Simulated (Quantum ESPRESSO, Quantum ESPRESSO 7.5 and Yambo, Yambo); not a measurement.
# A GW chain in Yambo: HfS2 (1T monolayer)

Wanted: ground state, empty states, screening and self-energy for HfS2 (1T monolayer).

Main program and level: Quantum ESPRESSO 7.5 and Yambo 5.3.0; PBE and many-body steps on it, plane waves.

## 1. The starting structure

The cell holds 3 atoms: 1 Hf and 2 S. Cell: a = 3.654 Å, b = 3.654 Å, c = 16.000 Å, α = 90.0°, β = 90.0°, γ = 120.0°. Vacuum lies along c.

Coordinates:

```cif
data_structure
_symmetry_space_group_name_H-M 'P 1'
_symmetry_Int_Tables_number 1
_cell_length_a 3.6538
_cell_length_b 3.6538
_cell_length_c 16.0000
_cell_angle_alpha 90.000
_cell_angle_beta 90.000
_cell_angle_gamma 120.000
_cell_volume 184.99
loop_
_atom_site_label
_atom_site_type_symbol
_atom_site_fract_x
_atom_site_fract_y
_atom_site_fract_z
_atom_site_occupancy
Hf1 Hf 0.00000 0.00000 0.50000 1
S2 S 0.33333 0.66667 0.59018 1
S3 S 0.66667 0.33333 0.40982 1
```

The structure was relaxed with PBE. The runs that relaxed it are not among those shown. Spin-orbit coupling is left out unless a step names it.

## 2. Ground state

This step: Quantum ESPRESSO 7.5; DFT, PBE, plane waves, norm-conserving pseudopotentials.

The ground-state density comes first.

Input file pw.in:

```
&control
  calculation = 'scf'
  prefix = 'x'
  outdir = 'o'
  pseudo_dir = 'pseudo'
/
&system
  ibrav = 0
  nat = 3
  ntyp = 2
  ecutwfc = 50.0
  nbnd = 17
  force_symmorphic = .true.
/
&electrons
  conv_thr = 1e-10
  electron_maxstep = 80
  mixing_beta = 0.5
/
ATOMIC_SPECIES
  Hf 178.49 Hf.upf
  S 32.06 S.upf
CELL_PARAMETERS angstrom
  3.6538073957 0.0000000001 0.0000000000
  -1.8269036979 3.1642900252 0.0000000000
  0.0000000000 0.0000000000 16.0000000000
ATOMIC_POSITIONS crystal
  Hf 0.0000000000 0.0000000000 0.5000000000
  S 0.3333333333 0.6666666667 0.5901837923
  S 0.6666666667 0.3333333333 0.4098162077
K_POINTS automatic
  9 9 1 0 0 0
```

Launch:

```sh
OMP_NUM_THREADS=1 mpirun -n 8 pw.x -nk 8 -in pw.in > pw.out
```

The program printed:

```text
Program PWSCF v.7.5 starts

     This program is part of the open-source Quantum ESPRESSO suite
     for quantum simulation of materials; please cite
         "P. Giannozzi et al., J. Phys.:Condens. Matter 21 395502 (2009);
         "P. Giannozzi et al., J. Phys.:Condens. Matter 29 465901 (2017);
         "P. Giannozzi et al., J. Chem. Phys. 152 154105 (2020);
     in publications or presentations arising from this work. More details at
     Message from routine setup:
     using ibrav=0 with symmetry is DISCOURAGED, use correct ibrav instead

     G-vector sticks info

     bravais-lattice index     =            0
     lattice parameter (alat)  =       6.9047  a.u.
     unit-cell volume          =    1248.3562 (a.u.)^3
     number of atoms/cell      =            3
     number of atomic types    =            2
     number of electrons       =        24.00
     number of Kohn-Sham states=           17
     kinetic-energy cutoff     =      50.0000  Ry
     charge density cutoff     =     200.0000  Ry
     scf convergence threshold =      1.0E-10
     mixing beta               =       0.5000
     number of iterations used =            8  plain     mixing
     Exchange-correlation= PBE
                           (   1   4   3   4   0   0   0)

     celldm(1)=   6.904695  celldm(2)=   0.000000  celldm(3)=   0.000000
     celldm(4)=   0.000000  celldm(5)=   0.000000  celldm(6)=   0.000000

     crystal axes: (cart. coord. in units of alat)
               a(1) = (   1.000000   0.000000   0.000000 )
               a(2) = (  -0.500000   0.866025   0.000000 )
               a(3) = (   0.000000   0.000000   4.378994 )

     reciprocal axes: (cart. coord. in units 2 pi/alat)
               b(1) = (  1.000000  0.577350 -0.000000 )
               b(2) = ( -0.000000  1.154701  0.000000 )
               b(3) = (  0.000000 -0.000000  0.228363 )
     Pseudo is Norm-conserving + core correction, Zval = 12.0
     Generated using ONCVPSP code by D. R. Hamann
     Using radial grid of 1656 points,  8 beta functions with:
     Pseudo is Norm-conserving + core correction, Zval =  6.0
     Generated using ONCVPSP code by D. R. Hamann
     Using radial grid of 1146 points,  6 beta functions with:
     Hf               12.00   178.49000     Hf( 1.00)
     S                 6.00    32.06000     S ( 1.00)

     12 Sym. Ops., with inversion, found

   Cartesian axes

     site n.     atom                  positions (alat units)
         1        Hf     tau(   1) = (   0.0000000   0.0000000   2.1894969  )
         2        S      tau(   2) = (  -0.0000000   0.5773503   2.5844112  )
         3        S      tau(   3) = (   0.5000000   0.2886751   1.7945826  )

     number of k points=    12
                       cart. coord. in units 2pi/alat
        k(    1) = (   0.0000000   0.0000000   0.0000000), wk =   0.0246914
        k(    2) = (  -0.0000000   0.1283001   0.0000000), wk =   0.1481481
        k(    3) = (  -0.0000000   0.2566001   0.0000000), wk =   0.1481481
        k(    4) = (  -0.0000000   0.3849002   0.0000000), wk =   0.1481481
        k(    5) = (  -0.0000000   0.5132002   0.0000000), wk =   0.1481481
        k(    6) = (   0.1111111   0.1924501   0.0000000), wk =   0.1481481
        k(    7) = (   0.1111111   0.3207501   0.0000000), wk =   0.2962963
        k(    8) = (   0.1111111   0.4490502   0.0000000), wk =   0.2962963
        k(    9) = (   0.1111111   0.5773503   0.0000000), wk =   0.1481481
        k(   10) = (   0.2222222   0.3849002   0.0000000), wk =   0.1481481
        k(   11) = (   0.2222222   0.5132002   0.0000000), wk =   0.2962963
        k(   12) = (   0.3333333   0.5773503   0.0000000), wk =   0.0493827

     Dense  grid:    59669 G-vectors     FFT dimensions: (  32,  32, 144)

     Initial potential from superposition of free atoms

     starting charge      23.9981, renormalised to      24.0000
     Starting wfcs are   18 randomized atomic wfcs

     per-process dynamical memory:    47.7 Mb

     Self-consistent Calculation

     iteration #  1     ecut=    50.00 Ry     beta= 0.50

     Threshold (ethr) on eigenvalues was too large:
     Diagonalizing with lowered threshold

     total energy              =    -157.25732119 Ry
     estimated scf accuracy    <       0.22941964 Ry

     iteration #  2     ecut=    50.00 Ry     beta= 0.50

     total energy              =    -157.29607508 Ry
     estimated scf accuracy    <       0.09989400 Ry

     iteration #  3     ecut=    50.00 Ry     beta= 0.50

     total energy              =    -157.32027140 Ry
     estimated scf accuracy    <       0.01071944 Ry

     iteration #  4     ecut=    50.00 Ry     beta= 0.50

     total energy              =    -157.32143541 Ry
     estimated scf accuracy    <       0.00099606 Ry

     iteration #  5     ecut=    50.00 Ry     beta= 0.50

     total energy              =    -157.32156634 Ry
     estimated scf accuracy    <       0.00019409 Ry

     iteration #  6     ecut=    50.00 Ry     beta= 0.50

     total energy              =    -157.32161888 Ry
     estimated scf accuracy    <       0.00001430 Ry

     iteration #  7     ecut=    50.00 Ry     beta= 0.50

     total energy              =    -157.32162010 Ry
     estimated scf accuracy    <       0.00000156 Ry

     iteration #  8     ecut=    50.00 Ry     beta= 0.50

     total energy              =    -157.32162076 Ry
     estimated scf accuracy    <       0.00000040 Ry

     iteration #  9     ecut=    50.00 Ry     beta= 0.50

     total energy              =    -157.32162081 Ry
     estimated scf accuracy    <       0.00000002 Ry

     iteration # 10     ecut=    50.00 Ry     beta= 0.50

     total energy              =    -157.32162082 Ry
     estimated scf accuracy    <          1.6E-10 Ry

     iteration # 11     ecut=    50.00 Ry     beta= 0.50

     End of self-consistent calculation

          k = 0.0000 0.0000 0.0000 (  7467 PWs)   bands (ev):

   -63.5103 -32.1374 -32.0342 -32.0342 -14.2600 -12.8743  -5.4754  -4.0997
    -4.0997  -2.3280  -1.5118  -1.5118   0.5912   0.5912   1.3455   3.8131
     4.2238

          k =-0.0000 0.1283 0.0000 (  7463 PWs)   bands (ev):

   -63.5096 -32.1334 -32.0554 -32.0390 -14.1228 -12.8855  -5.3257  -4.3641
    -4.0283  -2.3163  -2.0739  -1.8235   0.5925   0.9924   1.6125   3.5995
     4.1536

          k =-0.0000 0.2566 0.0000 (  7445 PWs)   bands (ev):

   -63.5079 -32.1235 -32.1082 -32.0511 -13.7588 -12.9094  -5.0237  -4.6862
    -3.8821  -3.5951  -2.2979  -1.9364   0.3066   1.6863   2.0972   3.4276
     4.1624

          k =-0.0000 0.3849 0.0000 (  7434 PWs)   bands (ev):

     [... further k-points ...]

     highest occupied, lowest unoccupied level (ev):    -1.5118   -0.1464

!    total energy              =    -157.32162082 Ry
     estimated scf accuracy    <          3.6E-11 Ry

     The total energy is the sum of the following terms:
     one-electron contribution =    -523.40007223 Ry
     hartree contribution      =     261.53777539 Ry
     xc contribution           =     -41.21265508 Ry
     ewald contribution        =     145.75333110 Ry

     convergence has been achieved in  11 iterations

     XML data file, charge density, pseudopotentials, collected wavefunctions

=------------------------------------------------------------------------------=
   JOB DONE.
=------------------------------------------------------------------------------=
```

The job ended after 12 s (8 MPI ranks of AMD EPYC 7R43, shared host; peak memory 0.74 GiB; 90 s of CPU time).

Numbers from this step:

* total energy: -2140.4697 eV
* gap: 1.365 eV
* k of the valence top: 0, 0, 0
* k of the conduction bottom: 0, 0.4444, 0
* least direct gap: 2.103 eV

The gap is indirect, with the least direct gap 0.74 eV higher.

## 3. Empty states on the mesh, 6×6×1 mesh, 98 bands

The sums over transitions need many empty states on a uniform mesh; this step solves for them.

pw.in, as its differences from that of step 2:

```diff
@@ -1,3 +1,3 @@
 &control
-  calculation = 'scf'
+  calculation = 'nscf'
   prefix = 'x'
@@ -11,3 +11,3 @@
   ecutwfc = 50.0
-  nbnd = 17
+  nbnd = 98
   force_symmorphic = .true.
@@ -15,5 +15,6 @@
 &electrons
-  conv_thr = 1e-10
+  conv_thr = 1e-9
   electron_maxstep = 80
-  mixing_beta = 0.5
+  diago_full_acc = .true.
+  diago_thr_init = 5e-6
 /
@@ -31,2 +32,2 @@
 K_POINTS automatic
-  9 9 1 0 0 0
+  6 6 1 0 0 0
```

Launch:

```sh
OMP_NUM_THREADS=1 mpirun -n 8 pw.x -nk 4 -in pw.in > pw.out
```

The program printed:

```text
[banner, memory and clock lines left out]
Program PWSCF v.7.5 starts

     Atomic positions and unit cell read from directory:
     o/x.save/

     Message from routine setup:
     using ibrav=0 with symmetry is DISCOURAGED, use correct ibrav instead

     bravais-lattice index     =            0
     lattice parameter (alat)  =       6.9047  a.u.
     unit-cell volume          =    1248.3562 (a.u.)^3
     number of atoms/cell      =            3
     number of atomic types    =            2
     number of electrons       =        24.00
     number of Kohn-Sham states=           98
     kinetic-energy cutoff     =      50.0000  Ry
     charge density cutoff     =     200.0000  Ry
     Exchange-correlation= PBE
                           (   1   4   3   4   0   0   0)

     celldm(1)=   6.904695  celldm(2)=   0.000000  celldm(3)=   0.000000
     celldm(4)=   0.000000  celldm(5)=   0.000000  celldm(6)=   0.000000

     crystal axes: (cart. coord. in units of alat)
               a(1) = (   1.000000   0.000000   0.000000 )
               a(2) = (  -0.500000   0.866025   0.000000 )
               a(3) = (   0.000000   0.000000   4.378994 )

     reciprocal axes: (cart. coord. in units 2 pi/alat)
               b(1) = (  1.000000  0.577350 -0.000000 )
               b(2) = ( -0.000000  1.154701  0.000000 )
               b(3) = (  0.000000 -0.000000  0.228363 )
     Pseudo is Norm-conserving + core correction, Zval = 12.0
     Generated using ONCVPSP code by D. R. Hamann
     Using radial grid of 1656 points,  8 beta functions with:
     Pseudo is Norm-conserving + core correction, Zval =  6.0
     Generated using ONCVPSP code by D. R. Hamann
     Using radial grid of 1146 points,  6 beta functions with:
     Hf               12.00   178.49000     Hf( 1.00)
     S                 6.00    32.06000     S ( 1.00)

     12 Sym. Ops., with inversion, found

   Cartesian axes

     site n.     atom                  positions (alat units)
         1        Hf     tau(   1) = (   0.0000000   0.0000000   2.1894969  )
         2        S      tau(   2) = (  -0.0000000   0.5773503   2.5844112  )
         3        S      tau(   3) = (   0.5000000   0.2886751   1.7945826  )

     number of k points=     7
                       cart. coord. in units 2pi/alat
        k(    1) = (   0.0000000   0.0000000   0.0000000), wk =   0.0555556
        k(    2) = (  -0.0000000   0.1924501   0.0000000), wk =   0.3333333
        k(    3) = (  -0.0000000   0.3849002   0.0000000), wk =   0.3333333
        k(    4) = (   0.0000000  -0.5773503   0.0000000), wk =   0.1666667
        k(    5) = (   0.1666667   0.2886751   0.0000000), wk =   0.3333333
        k(    6) = (   0.1666667   0.4811252   0.0000000), wk =   0.6666667
        k(    7) = (   0.3333333   0.5773503   0.0000000), wk =   0.1111111

     Dense  grid:    59669 G-vectors     FFT dimensions: (  32,  32, 144)

     The potential is recalculated from file :
     o/x.save/charge-density

     Starting wfcs are   18 randomized atomic wfcs +   80 random wfcs

     Band Structure Calculation

     End of band structure calculation

          k = 0.0000 0.0000 0.0000 (  7467 PWs)   bands (ev):

   -63.5103 -32.1374 -32.0342 -32.0342 -14.2600 -12.8742  -5.4754  -4.0997
    -4.0997  -2.3279  -1.5117  -1.5117   0.5913   0.5913   1.3455   3.8129
     4.2238   4.2238   4.5512   4.7977   5.1603   6.8160   7.5685   8.2182
[...]
31.9109  32.0217

          k =-0.0000 0.1925 0.0000 (  7451 PWs)   bands (ev):

[...]
32.4576  33.3245

          k =-0.0000 0.3849 0.0000 (  7434 PWs)   bands (ev):

[...]
29.1868  29.5625  30.1090  30.4147  30.4552  30.5482  30.9161  31.1457
    31.5246  31.7822  31.8221  31.9076  32.3906  32.5408  32.8383  33.1236
    33.3601  33.5171

          k = 0.0000-0.5774 0.0000 (  7462 PWs)   bands (ev):

     [... further k-points ...]

     highest occupied, lowest unoccupied level (ev):    -1.5117   -0.1655

     XML data file, pseudopotentials, collected wavefunctions
```

Wall time 9.1 s (8 MPI ranks); peak memory 0.72 GiB; 70 s of CPU time.

Numbers from this step:

- gap: 1.346 eV
- k of the valence top: 0, 0, 0
- k of the conduction bottom: 0, -0.5, 0
- least direct gap: 2.103 eV
- k points computed: 7
- lowest point of the top converged band, above the valence top: 33.53 eV

On this mesh the gap is 1.346 eV.

## 4. Conversion and set-up

This step: Yambo 5.3.0; conversion and set-up on PBE, plane waves, norm-conserving pseudopotentials.

The states are converted to the many-body program's format and the q mesh is built.

Launch:

```sh
(cd o/x.save; p2y > p2y.log; mv SAVE ../..); yambo > setup.log
```

The program printed:

```text
 Yambo, version 5.3.0

 [02] CORE Variables Setup
 =========================

  [02.01] Unit cells
  ==================

  Cell kind             :  HCP
  Atoms in the cell     :  Hf  S
  number of Hf atoms    :  1
  number of S  atoms    :  2

  List of atomic masses
  Mass of Hf    :  178.4900
  Mass of S     :  32.06000

  List of atomic coordinates    : [cc]
  Hf1       :   0.00000   0.00000  15.11781  order 1
  S1       : -0.40823E-09   3.9864       17.845      order 2
  S2       :   3.45235   1.99321  12.39105  order 3

  Alat factors          :   6.90470   5.97964  30.23562 [a.u.]
  Direct lattice volume :   1248.36    [a.u.]
  Direct lattice vectors:  A[ 1 ]  A[ 2 ]  A[ 3 ]
   A[ 1 ]:   1.0000      0.31603E-10   0.0000      [iru]
    6.9047      0.18897E-09   0.0000      [cc]
   A[ 2 ]: -0.500000  1.000000  0.000000  [iru]
  -3.452348  5.979642  0.000000  [cc]
   A[ 3 ]:  0.000000  0.000000  1.000000  [iru]
    0.00000   0.00000  30.23562  [cc]

  Recip. lattice volume :  0.198701 [a.u.]
  Recip. lattice vectors:  B[ 1 ]  B[ 2 ]  B[ 3 ]
   B[ 1 ]:  1.000000  0.500000  0.000000  [iku]
   0.909987  0.525381 -0.000000  [cc]
   B[ 2 ]: -0.31603E-10   1.0000       0.0000      [iku]
  -0.28758E-10   1.0508       0.0000      [cc]
   B[ 3 ]:  0.000000  0.000000  1.000000  [iku]
   0.000000 -0.000000  0.207807  [cc]

  [02.02] Symmetries
  ==================

  Inversion symmetry    : yes
  Spatial inversion     : yes
  Inversion index       :   7
  K-space Time-reversal : no
  Magnetic symmetries   : no
  Group table correct   : yes
  Symmetries units      :  [cc]

   [S  1]:   1.0000      0.70821E-26   0.0000      0.86553E-17   1.0000       0.0000       0.0000       0.0000       1.0000
   [S  2]:   1.0000      0.54737E-10   0.0000      0.31603E-10  -1.0000       0.0000       0.0000       0.0000      -1.0000
   [S  3]: -0.500000  0.866025  0.000000 -0.866025 -0.500000  0.000000  0.000000  0.000000  1.000000
[...]
[S 11]:  0.500000  0.866025  0.000000  0.866025 -0.500000  0.000000  0.000000  0.000000  1.000000
   [S 12]:  0.500000 -0.866025  0.000000 -0.866025 -0.500000  0.000000  0.000000  0.000000  1.000000

  [02.03] Reciprocal space
  ========================

  nG shells         :  2923
  nG charge         :   59669
  nG WFs            :   9453
  nC WFs            :   7500
  G-vecs. in first 80 shells:  [ Number ]
     1    3    5    7    9   11   17   29   41
    53   55   67   69   81   93   95  107  113
   125  137  139  151  163  175  177  189  195
[...]
787   799   801   825   837   849   861   885
  ...
  Shell energy in first 80 shells:  [ mHa ]
[...]
4232.02      4268.78      4367.40      4404.16      4641.67      4765.40      4784.08      4820.83      4858.19
    4922.37      4968.46      4990.05      5054.83      5162.79      5246.24      5305.19      5313.93      5317.45
[...]
K/Q-points units:
  rlu = crystal or reduced units; cc = cartesian coordinates; iku = interal k-units

  K [1]          [rlu]:  0.000000  0.000000  0.000000
         WF components:   7467
  K [2]          [rlu]:  0.17818E-26  0.16667       0.0000
         WF components:   7451
  K [3]          [rlu]:  0.27841E-27  0.33333       0.0000
         WF components:   7434
  K [4]          [rlu]:  0.35134E-26 -0.50000       0.0000
         WF components:   7462
  K [5]          [rlu]:  0.166667  0.166667  0.000000
         WF components:   7440
  K [6]          [rlu]:  0.166667  0.333333  0.000000
         WF components:   7462
  K [7]          [rlu]:  0.333333  0.333333  0.000000
         WF components:   7500

  [02.05] Energies & Occupations
  ==============================

  [X] === General ===
  [X] Electronic Temperature                        :  0.000000  0.000000 [eV K]
  [X] Bosonic    Temperature                        :  0.000000  0.000000 [eV K]
  [X] Finite Temperature mode                       : no
  [X] El. density                                   :  0.12974E+24 [cm-3]
  [X] Fermi Level                                   : -1.511716 [eV]

  [X] === Gaps and Widths ===
  [X] Conduction Band Min                           :  1.346207 [eV]
  [X] Valence Band Max                              :  0.000000 [eV]
  [X] Filled Bands                                  :  12
  [X] Empty Bands                                   :   13   98
  [X] Direct Gap                                    :  2.102970 [eV]
  [X] Direct Gap localized at k                     :  1
  [X] Indirect Gap                                  :  1.346207 [eV]
  [X] Indirect Gap between kpts                     :   1   4
  [X] Last valence band width                       :  1.718066 [eV]
  [X] 1st conduction band width                     :  1.458940 [eV]

  E @ K [1]:  [eV]
  -61.99858 -30.62566 -30.52248 -30.52248 -12.74823 -11.36253  -3.96367  -2.58795
[...]
occ @ K [1]
[...]
E @ K [2]:  [eV]
[...]
occ @ K [2]
[...]
E @ K [3]:  [eV]
[...]
occ @ K [3]
[...]
E @ K [4]:  [eV]
[...]
occ @ K [4]
[...]
E @ K [5]:  [eV]
[...]
occ @ K [5]
[...]
E @ K [6]:  [eV]
[...]
occ @ K [6]
[...]
E @ K [7]:  [eV]
[...]
occ @ K [7]
[...]
2.000000  2.000000  2.000000  2.000000  0.000000  0.000000  0.000000  0.000000
   0.000000  0.000000  0.000000  0.000000  0.000000  0.000000  0.000000  0.000000

 [03] Transferred momenta grid and indexing
 ==========================================

 IBZ Q-points                                      :   7
 BZ  Q-points                                      :   36

 K/Q-points units:
 rlu = crystal or reduced units; cc = cartesian coordinates; iku = interal k-units

 Q [1]          [rlu]:  0.000000  0.000000  0.000000
 Q [2]          [rlu]:  0.16657E-17  0.16667       0.0000
 Q [3]          [rlu]:  0.33314E-17  0.33333       0.0000
 Q [4]          [rlu]: -0.49971E-17 -0.50000       0.0000
 Q [5]          [rlu]:  0.166667  0.166667  0.000000
 Q [6]          [rlu]:  0.166667  0.333333  0.000000
 Q [7]          [rlu]:  0.333333  0.333333  0.000000

  [03.01] X indexes
  =================

   [03.01.01] Sigma indexes
   ========================

 [06] Game Over & Game summary
```

(Part 1 of 2 ends here.)

[Paths, hosts, dates, memory and timing lines, banners, echoed tables and standing remarks are left out of the program output.]

[Logs are printed without paths, hosts, clocks, repeated set-up lines and the standing remarks that a program may print on its own settings, such as how far it seeks lower states.]

[Runs of the session that timed out or met a known fault of the program may be left out.]

[Hosts, paths, dates, database ids (printed as entryN), source tags and the programs' standing remarks are cut or masked in the printed files.]
